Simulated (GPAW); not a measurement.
# K K-edge XANES of K3ClO (Pm), part 2 of 3

What does one-electron theory with a core hole give for the K K edge of K3ClO (Pm)?

GPAW 26.7.0; X-ray absorption from dipole matrix elements to empty bands, plane-wave PAW LDA.

So far. Step 6 (Spectrum with FCH, K atom 1): Main maxima below 30 eV (height): 3.8 eV (1.74), 8.8 eV (0.75), 13.9 eV (1.91) and 28.3 eV (1.15).  Step 6 (Spectrum with FCH, K atom 1): The hole costs E(hole) − E(ground) = 3607.80 eV, and the lowest empty level of the hole cell on the spectrum's mesh lies at 3.24 eV, which puts the zero at 3611.04 eV. One term is added: -19.73 eV, since the hole is spin-paired here and a spin-polarised one costs that much less in the free atom (computed apart).

## (7) Spectrum with FCH, K atom 2

The holes are 7.2 Å apart. The excited electron is left out and a uniform background balances the charge. After the field has converged, empty bands are computed with the density fixed and the dipole matrix elements are summed.

The input, xas.py:

```python
import numpy as np
from ase import Atoms
from ase.parallel import parprint, paropen
from gpaw import GPAW, PW, FermiDirac, Mixer, MixerDif, setup_paths
from gpaw.test import gen
setup_paths.insert(0, '.')
gen('K', name='fch1s', xcname='LDA', corehole=(1, 0, 1), write_xml=True)
from gpaw.mpi import world
world.barrier()

atoms = Atoms('K6Cl2O2',
    cell=[[5.10299038, 0, 5.14652504],
     [-5.14394718, 5.13676547, 0],
     [-5.14394718, -5.13676547, 0]],
    scaled_positions=[[0.02905632, 0.75652316, 0.75652316],
     [0.02905632, 0.25652316, 0.25652316],
     [0.96900341, 0.73301376, 0.23301376],
     [0.96900341, 0.23301376, 0.73301376],
     [0.50022143, 0.22965659, 0.22965659],
     [0.50022143, 0.7296566, 0.7296566],
     [0.5016102, 0.25161654, 0.75161654],
     [0.5016102, 0.75161654, 0.25161654],
     [0.00010864, 0.99303895, 0.99303895],
     [0.00010864, 0.49303895, 0.49303895]],
    pbc=True)
atoms.calc = calc = GPAW(legacy_gpaw=True, mode=PW(500, force_complex_dtype=True), xc='LDA', setups={2: 'fch1s'},
    kpts={'size': (3, 2, 2), 'gamma': True}, occupations=FermiDirac(0.02),
    charge=0, mixer=Mixer(0.1, 5, 50), maxiter=150,
    convergence={'density': 0.0001, 'eigenstates': 1e-6}, txt='scf.txt')
energy = atoms.get_potential_energy() + calc.get_reference_energy()
ef = calc.get_fermi_level()
out = dict(energy=energy, fermi=ef, forces=atoms.get_forces().tolist())
parprint(f'all-electron energy {energy:.4f} eV, Fermi level {ef:.4f} eV')
ev = np.array([[calc.get_eigenvalues(k, s) for k in range(len(calc.get_ibz_k_points()))] for s in range(calc.get_number_of_spins())])
out['homo'], out['lumo'], out['counts'] = ev[ev < ef].max(), ev[ev > ef].min(), sorted(set((ev < ef).sum((0, 2)).tolist()))
out['filled'] = (ev[:, 0] < ef).sum(1).tolist()

from ase.units import Ha
from gpaw.xas import dipole_matrix_elements
nb = int(calc.get_number_of_electrons() / 2) + 164
top, nb = nb, nb + 8 + nb // 12
nscf = calc.fixed_density(kpts={'size': (3, 3, 3), 'gamma': True}, nbands=nb,
    convergence={'bands': top, 'eigenstates': 1e-5}, maxiter=60, txt='nscf.txt')
cell = atoms.cell.array
ops = [cell.T @ U.T @ np.linalg.inv(cell.T) for U in nscf.wfs.kd.symmetry.op_scc]
filled = [40]  # bands filled in the ground state, by spin
E = np.arange(-6, 34, 0.1)
fwhm = np.interp(E, [4, 25], [0.9, 3.5])
Y, X, zero, highest = 0, 0, 1e9, 1e9
for spin in range(nscf.get_number_of_spins()):
    wfs = nscf.wfs
    A = dipole_matrix_elements(wfs.setups[2])
    eps = np.zeros((wfs.kd.nibzkpts, nb))
    d = np.zeros((3, A.shape[1], wfs.kd.nibzkpts, nb), complex)
    for kpt in wfs.kpt_u:
        if kpt.s == spin and 2 in kpt.P_ani:
            eps[kpt.k] = kpt.eps_n * Ha
            d[:, :, kpt.k] = (kpt.weight * wfs.nspins / 2) ** 0.5 * np.inner(A, kpt.P_ani[2])
    world.sum(eps)
    world.sum(d)
    T = np.einsum('amkn,bmkn->abkn', d, d.conj()).real
    T = sum(np.einsum('ai,ijkn,bj->abkn', R, T, R) for R in ops) / len(ops)
    empty = np.ones_like(eps, bool) & (np.arange(nb) >= filled[spin])
    zero, highest = min(zero, eps[empty].min()), min(highest, eps[:, top - 1].min())
    lines = [(eps, T, empty)] if spin == 0 else lines + [(eps, T, empty)]
for eps, T, empty in lines:
    f = np.einsum('aakn->akn', T).reshape(3, -1)
    x = eps.ravel() - zero
    w = np.interp(x, E, fwhm) / 2.35482
    g = np.exp(-0.5 * ((E[:, None] - x) / w) ** 2) / (w * (2 * np.pi) ** 0.5)
    Y = Y + (f * empty.ravel()) @ g.T
    X = X + (f * ~empty.ravel()) @ g.T
out.update(E=E.round(2).tolist(), xas=Y.tolist(), xes=X.tolist(), zero=zero, valid=highest - zero, nk=len(eps), nb=nb)
for i in range(0, len(E), 10):
    parprint(f'{E[i]:7.2f}', *(f'{v:10.3e}' for v in Y[:, i]))
import json
with paropen('out.json', 'w') as f:
    json.dump(out, f)
```

The run is started by

```bash
> OMP_NUM_THREADS=1 mpirun -n 4 gpaw python xas.py
```

It took 3 min on 4 MPI ranks of Arm Neoverse V2, shared host; peak memory 0.5 GiB; 12 min of CPU time.

The K K spectrum, K atom 2, full core hole (charged cell) (energy from the lowest empty level; intensity scaled to a mean of 1 over the first 20 eV; polarised curves are means over the symmetry-equivalent atoms):

```tsv
E (eV)	isotropic	ε ∥ x	ε ∥ y	ε ∥ z
-2.0	0.00	0.00	0.00	0.00
-1.4	0.00	0.00	0.00	0.00
-0.8	0.00	0.00	0.00	0.00
-0.2	0.00	0.00	0.00	0.00
0.4	0.03	0.04	0.01	0.04
1.0	0.11	0.15	0.02	0.15
1.6	0.33	0.47	0.03	0.48
2.2	0.71	0.99	0.12	1.02
2.8	0.88	1.20	0.22	1.24
3.4	1.51	2.09	0.31	2.12
4.0	1.71	2.35	0.51	2.28
4.6	1.46	1.80	0.84	1.74
5.2	1.23	1.12	1.39	1.18
5.8	0.96	0.80	1.26	0.81
6.4	0.73	0.65	0.91	0.64
7.0	0.46	0.39	0.57	0.40
7.6	0.43	0.42	0.44	0.44
8.2	0.64	0.74	0.44	0.73
8.8	0.77	1.02	0.31	0.97
9.4	0.70	0.97	0.22	0.92
10.0	0.69	0.87	0.33	0.87
10.6	0.82	0.88	0.67	0.91
11.2	0.98	0.83	1.22	0.87
11.8	1.16	0.82	1.82	0.84
12.4	1.41	0.98	2.26	0.98
13.0	1.68	1.26	2.52	1.26
13.6	1.88	1.51	2.61	1.53
14.2	1.91	1.65	2.42	1.65
14.8	1.73	1.61	1.99	1.58
15.4	1.47	1.45	1.56	1.40
16.0	1.26	1.26	1.27	1.24
16.6	1.11	1.11	1.11	1.11
17.2	0.99	0.98	1.00	1.00
17.8	0.90	0.88	0.92	0.90
18.4	0.84	0.81	0.87	0.84
19.0	0.81	0.78	0.85	0.81
19.6	0.81	0.78	0.87	0.80
20.2	0.83	0.79	0.90	0.81
20.8	0.84	0.80	0.92	0.81
21.4	0.84	0.79	0.91	0.81
22.0	0.82	0.79	0.86	0.81
22.6	0.82	0.83	0.78	0.85
23.2	0.85	0.91	0.71	0.93
23.8	0.90	1.02	0.67	1.02
24.4	0.96	1.12	0.67	1.10
25.0	1.00	1.18	0.69	1.14
25.6	1.03	1.20	0.73	1.15
26.2	1.05	1.21	0.79	1.15
26.8	1.08	1.22	0.86	1.16
27.4	1.12	1.24	0.93	1.18
28.0	1.15	1.24	1.00	1.20
28.6	1.15	1.21	1.05	1.19
29.2	1.12	1.15	1.07	1.16
29.8	1.07	1.06	1.05	1.10
30.4	1.00	0.97	0.99	1.03
31.0	0.92	0.89	0.92	0.96
```

Main maxima below 30 eV (height): 3.8 eV (1.73), 8.8 eV (0.77), 14.0 eV (1.92) and 28.4 eV (1.15). 

The hole costs E(hole) − E(ground) = 3607.78 eV, and the lowest empty level of the hole cell on the spectrum's mesh lies at 3.24 eV, which puts the zero at 3611.02 eV. With the free-atom term of -19.73 eV for this edge, the photon energy is 3591.29 eV.

## (8) Spectrum with FCH, K atom 3

The absorber has 2 O at 2.58 Å (linear, site symmetry m).

xas.py, as its differences from that of step 7:

```diff
@@ -25,3 +25,3 @@
     pbc=True)
-atoms.calc = calc = GPAW(legacy_gpaw=True, mode=PW(500, force_complex_dtype=True), xc='LDA', setups={2: 'fch1s'},
+atoms.calc = calc = GPAW(legacy_gpaw=True, mode=PW(500, force_complex_dtype=True), xc='LDA', setups={4: 'fch1s'},
     kpts={'size': (3, 2, 2), 'gamma': True}, occupations=FermiDirac(0.02),
@@ -51,3 +51,3 @@
     wfs = nscf.wfs
-    A = dipole_matrix_elements(wfs.setups[2])
+    A = dipole_matrix_elements(wfs.setups[4])
     eps = np.zeros((wfs.kd.nibzkpts, nb))
@@ -55,5 +55,5 @@
     for kpt in wfs.kpt_u:
-        if kpt.s == spin and 2 in kpt.P_ani:
+        if kpt.s == spin and 4 in kpt.P_ani:
             eps[kpt.k] = kpt.eps_n * Ha
-            d[:, :, kpt.k] = (kpt.weight * wfs.nspins / 2) ** 0.5 * np.inner(A, kpt.P_ani[2])
+            d[:, :, kpt.k] = (kpt.weight * wfs.nspins / 2) ** 0.5 * np.inner(A, kpt.P_ani[4])
     world.sum(eps)
```

Run time: 2.1 min. Hardware: 4 MPI ranks; peak memory 0.38 GiB.

The K K spectrum, K atom 3, full core hole (charged cell) (energy from the lowest empty level; intensity scaled to a mean of 1 over the first 20 eV; polarised curves are means over the symmetry-equivalent atoms):

```tsv
E (eV)	isotropic	ε ∥ x	ε ∥ y	ε ∥ z
-2.00	0.00	0.00	0.00	0.00
-1.25	0.00	0.00	0.00	0.00
-0.50	0.00	0.00	0.00	0.00
0.25	0.02	0.02	0.02	0.01
1.00	0.11	0.16	0.15	0.02
1.75	0.44	0.64	0.63	0.04
2.50	0.74	1.08	0.99	0.15
3.25	1.34	1.92	1.84	0.27
4.00	1.71	2.24	2.35	0.53
4.75	1.45	1.67	1.73	0.94
5.50	1.11	0.94	0.92	1.46
6.25	0.80	0.67	0.69	1.02
7.00	0.47	0.41	0.42	0.59
7.75	0.49	0.50	0.49	0.48
8.50	0.71	0.83	0.86	0.43
9.25	0.71	0.91	0.96	0.25
10.00	0.69	0.87	0.88	0.31
10.75	0.88	0.97	0.93	0.76
11.50	1.08	0.90	0.85	1.50
12.25	1.35	0.94	0.91	2.20
13.00	1.66	1.21	1.19	2.58
13.75	1.84	1.52	1.49	2.52
14.50	1.75	1.59	1.59	2.07
15.25	1.49	1.42	1.44	1.60
16.00	1.26	1.23	1.25	1.32
16.75	1.11	1.10	1.11	1.14
17.50	0.99	0.98	0.98	1.00
18.25	0.89	0.88	0.88	0.91
19.00	0.83	0.82	0.82	0.85
19.75	0.82	0.80	0.81	0.85
20.50	0.83	0.80	0.81	0.88
21.25	0.83	0.80	0.80	0.90
22.00	0.81	0.80	0.78	0.85
22.75	0.81	0.86	0.81	0.76
23.50	0.86	0.97	0.93	0.68
24.25	0.94	1.09	1.07	0.66
25.00	1.00	1.16	1.16	0.69
25.75	1.03	1.17	1.19	0.75
26.50	1.06	1.16	1.20	0.82
27.25	1.09	1.16	1.21	0.91
28.00	1.12	1.16	1.21	0.98
28.75	1.11	1.14	1.16	1.03
29.50	1.05	1.08	1.06	1.02
30.25	0.97	0.99	0.95	0.97
31.00	0.89	0.91	0.86	0.90
```

Main maxima below 30 eV (height): 3.8 eV (1.74), 8.9 eV (0.74), 13.9 eV (1.85) and 28.2 eV (1.12). 

The hole costs E(hole) − E(ground) = 3607.80 eV, and the lowest empty level of the hole cell on the spectrum's mesh lies at 3.24 eV, which puts the zero at 3611.04 eV. With the free-atom term of -19.73 eV for this edge, the photon energy is 3591.31 eV.

## (9) Excitation energy, K atom 1

With the excited electron kept in the cell the system stays neutral, and the energy difference is an excitation energy by itself. In a small cell that electron takes up a good share of the lowest empty band, or all of one, which shifts the value from the true onset.

Changed against the first core-hole run: core hole to XCH, with the smearing that suits a partly filled band.

The input, scf.py:

```python
import numpy as np
from ase import Atoms
from ase.parallel import parprint, paropen
from gpaw import GPAW, PW, FermiDirac, Mixer, MixerDif, setup_paths
from gpaw.test import gen
setup_paths.insert(0, '.')
gen('K', name='fch1s', xcname='LDA', corehole=(1, 0, 1), write_xml=True)
from gpaw.mpi import world
world.barrier()

atoms = Atoms('K6Cl2O2',
    cell=[[5.10299038, 0, 5.14652504],
     [-5.14394718, 5.13676547, 0],
     [-5.14394718, -5.13676547, 0]],
    scaled_positions=[[0.02905632, 0.75652316, 0.75652316],
     [0.02905632, 0.25652316, 0.25652316],
     [0.96900341, 0.73301376, 0.23301376],
     [0.96900341, 0.23301376, 0.73301376],
     [0.50022143, 0.22965659, 0.22965659],
     [0.50022143, 0.7296566, 0.7296566],
     [0.5016102, 0.25161654, 0.75161654],
     [0.5016102, 0.75161654, 0.25161654],
     [0.00010864, 0.99303895, 0.99303895],
     [0.00010864, 0.49303895, 0.49303895]],
    pbc=True)
atoms.calc = calc = GPAW(legacy_gpaw=True, mode=PW(500, force_complex_dtype=True), xc='LDA', setups={0: 'fch1s'},
    kpts={'size': (3, 2, 2), 'gamma': True}, occupations=FermiDirac(0.04),
    charge=-1, mixer=Mixer(0.1, 5, 50), maxiter=150,
    convergence={'density': 0.0001, 'eigenstates': 1e-6}, txt='scf.txt')
energy = atoms.get_potential_energy() + calc.get_reference_energy()
ef = calc.get_fermi_level()
out = dict(energy=energy, fermi=ef, forces=atoms.get_forces().tolist())
parprint(f'all-electron energy {energy:.4f} eV, Fermi level {ef:.4f} eV')
ev = np.array([[calc.get_eigenvalues(k, s) for k in range(len(calc.get_ibz_k_points()))] for s in range(calc.get_number_of_spins())])
out['homo'], out['lumo'], out['counts'] = ev[ev < ef].max(), ev[ev > ef].min(), sorted(set((ev < ef).sum((0, 2)).tolist()))
out['filled'] = (ev[:, 0] < ef).sum(1).tolist()
import json
with paropen('out.json', 'w') as f:
    json.dump(out, f)
```

The run is started by

```bash
> OMP_NUM_THREADS=1 mpirun -n 4 gpaw python scf.py
```

The job ended after 16 s (4 MPI ranks; peak memory 0.24 GiB; 65 s of CPU time).

The total-energy difference is 3611.90 eV. With the free-atom term of -19.73 eV for this edge, the photon energy is 3592.17 eV.

## (10) Spectrum with HCH, K atom 1

The holes are 7.2 Å apart. The data set carries half a charge, which charge=0 leaves uncompensated but for the background. Half a hole is Slater's transition state, a compromise that weakens the attraction. After the field has converged, empty bands are computed with the density fixed and the dipole matrix elements are summed.

Changed against the first core-hole run: core hole from full to half.

xas.py, as its differences from that of step 8:

```diff
@@ -6,3 +6,3 @@
 setup_paths.insert(0, '.')
-gen('K', name='fch1s', xcname='LDA', corehole=(1, 0, 1), write_xml=True)
+gen('K', name='hch1s', xcname='LDA', corehole=(1, 0, 0.5), write_xml=True)
 from gpaw.mpi import world
@@ -25,3 +25,3 @@
     pbc=True)
-atoms.calc = calc = GPAW(legacy_gpaw=True, mode=PW(500, force_complex_dtype=True), xc='LDA', setups={4: 'fch1s'},
+atoms.calc = calc = GPAW(legacy_gpaw=True, mode=PW(500, force_complex_dtype=True), xc='LDA', setups={0: 'hch1s'},
     kpts={'size': (3, 2, 2), 'gamma': True}, occupations=FermiDirac(0.02),
@@ -51,3 +51,3 @@
     wfs = nscf.wfs
-    A = dipole_matrix_elements(wfs.setups[4])
+    A = dipole_matrix_elements(wfs.setups[0])
     eps = np.zeros((wfs.kd.nibzkpts, nb))
@@ -55,5 +55,5 @@
     for kpt in wfs.kpt_u:
-        if kpt.s == spin and 4 in kpt.P_ani:
+        if kpt.s == spin and 0 in kpt.P_ani:
             eps[kpt.k] = kpt.eps_n * Ha
-            d[:, :, kpt.k] = (kpt.weight * wfs.nspins / 2) ** 0.5 * np.inner(A, kpt.P_ani[4])
+            d[:, :, kpt.k] = (kpt.weight * wfs.nspins / 2) ** 0.5 * np.inner(A, kpt.P_ani[0])
     world.sum(eps)
```

The run is started by

```bash
> OMP_NUM_THREADS=1 mpirun -n 4 gpaw python xas.py
```

It took 2.1 min on 4 MPI ranks; peak memory 0.38 GiB.

```tsv
E (eV)	first run	this run
-2.0	0.00	0.00
-1.0	0.00	0.00
0.0	0.00	0.00
1.0	0.11	0.10
2.0	0.61	0.52
3.0	1.07	0.84
4.0	1.70	1.50
5.0	1.33	1.35
6.0	0.89	1.01
7.0	0.46	0.47
8.0	0.56	0.63
9.0	0.75	0.73
10.0	0.68	0.62
11.0	0.92	0.80
12.0	1.23	1.03
13.0	1.68	1.45
14.0	1.91	1.90
15.0	1.63	1.87
16.0	1.26	1.52
17.0	1.04	1.23
18.0	0.90	1.02
19.0	0.83	0.93
20.0	0.82	0.94
21.0	0.83	0.95
22.0	0.80	0.89
23.0	0.82	0.86
24.0	0.92	0.94
25.0	1.01	1.04
26.0	1.05	1.09
27.0	1.10	1.15
28.0	1.15	1.22
29.0	1.13	1.24
30.0	1.03	1.17
31.0	0.91	1.05
```

Against the first run the r.m.s. difference is 14 %. A shift of +0.4 eV leaves 9 %. The highest intensity below 24 eV goes from 13.9 eV (1.91) to 14.4 eV (1.95).

## (11) Reference energy of the cell

The cell and mesh change for the next run, so it gets a reference energy of its own.

The input, scf.py:

```python
import numpy as np
from ase import Atoms
from ase.parallel import parprint, paropen
from gpaw import GPAW, PW, FermiDirac, Mixer, MixerDif, setup_paths
from gpaw.test import gen
setup_paths.insert(0, '.')
gen('K', name='nch1s', xcname='LDA', corehole=(1, 0, 0), write_xml=True)
from gpaw.mpi import world
world.barrier()

atoms = Atoms('K3ClO',
    cell=[[0, -5.13676547, 0],
     [-5.14394718, 0, 0],
     [0.0409568, 0, -5.14652504]],
    scaled_positions=[[0, 0.48399, 0.97094368],
     [0.5, 0.99702411, 0.03099659],
     [0, 0.95909176, 0.49977857],
     [0.5, 0.50162288, 0.4983898],
     [0, 0.98596925, 0.99989136]],
    pbc=True)
atoms.calc = calc = GPAW(legacy_gpaw=True, mode=PW(500, force_complex_dtype=True), xc='LDA', setups={0: 'nch1s'},
    kpts={'size': (3, 3, 3), 'gamma': True}, occupations=FermiDirac(0.02),
    charge=0, mixer=Mixer(0.1, 5, 50), maxiter=150,
    convergence={'density': 0.0001, 'eigenstates': 1e-6}, txt='scf.txt')
energy = atoms.get_potential_energy() + calc.get_reference_energy()
ef = calc.get_fermi_level()
out = dict(energy=energy, fermi=ef, forces=atoms.get_forces().tolist())
parprint(f'all-electron energy {energy:.4f} eV, Fermi level {ef:.4f} eV')
ev = np.array([[calc.get_eigenvalues(k, s) for k in range(len(calc.get_ibz_k_points()))] for s in range(calc.get_number_of_spins())])
out['homo'], out['lumo'], out['counts'] = ev[ev < ef].max(), ev[ev > ef].min(), sorted(set((ev < ef).sum((0, 2)).tolist()))
out['filled'] = (ev[:, 0] < ef).sum(1).tolist()
import json
with paropen('out.json', 'w') as f:
    json.dump(out, f)
```

The run is started by

```bash
> OMP_NUM_THREADS=1 mpirun -n 4 gpaw python scf.py
```

It took 8.2 s on 4 MPI ranks; peak memory 0.18 GiB.

Reference energy: -63588.054 eV with the cores included.

(Part 2 of 3 ends here.)

[Logs are printed without paths, hosts, clocks, repeated set-up lines and the standing remarks that a program may print on its own settings, such as how far it seeks lower states.]

[Hosts, paths, dates, database ids (printed as entryN), source tags and the programs' standing remarks are cut or masked in the printed files.]

[Lists of maxima count a maximum above −3 eV only where it reaches 4 % of the highest in the window and stands out from its surroundings by 2 % of it (1.5 % where it reaches 55 %); shoulders and weaker maxima are passed over, and of the rest the first, up to two pre-edge ones and the few strongest are named.]
